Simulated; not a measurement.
Records of electronic-structure calculations.

(TiN)2(TiC)2 [001] superlattice, started as rocksalt type: from the cell to its phonons. It takes space group P4/nmm (No. 129, tetragonal). The conventional cell has a = 2.978 Å, b = 2.978 Å, c = 8.451 Å, α = 90.00°, β = 90.00°, γ = 90.00°. Nearest to C lie 6 Ti at 2.06 to 2.13 Å. Nearest to N lie 6 Ti at 2.11 to 2.14 Å. Nearest to Ti lie 1 C at 2.06 Å and 5 N at 2.11 to 2.13 Å. Nearest to Ti lie 5 C at 2.11 to 2.13 Å and 1 N at 2.14 Å. Farther neighbours and most contacts between anions are not listed. The calculation used DFT LDA, scalar-relativistic, plane waves, PAW, with cutoff 420 eV, 12×12×4 k-mesh, Methfessel-Paxton occupations, smearing width 0.15 eV in one of its runs. The space group after relaxation (within 0.01 Å) is P4/nmm, the volume per atom is 9.37 Å³ and the electronic character is no gap on this mesh. The highest optical mode at the zone centre (no LO-TO term) is 655 cm⁻¹, the lowest optical zone-centre mode is 199 cm⁻¹ and the imaginary modes at Γ (the only wavevector solved) are none. It took 4 runs, 80 s in all on 8 threads of Arm Neoverse V2, shared host (the runs of this entry). The structure is stable against zone-centre distortions, since no mode there is imaginary; runs at other wavevectors are not part of this account. The optical modes at Γ span 199 to 655 cm⁻¹. The structure was built from a prototype and need not be the compound's stable phase. With no gap, or one that is small against the smearing, the frequencies hang on the k mesh and the smearing, most of all near Kohn anomalies. The starting cell was built on a prototype and not taken from a measurement, so the phase need not exist. These are harmonic frequencies at zero temperature: anharmonic shifts, linewidths and thermal expansion are left out.

[Hosts, paths, dates, database ids (printed as entryN), source tags and the programs' standing remarks are cut or masked in the printed files.]
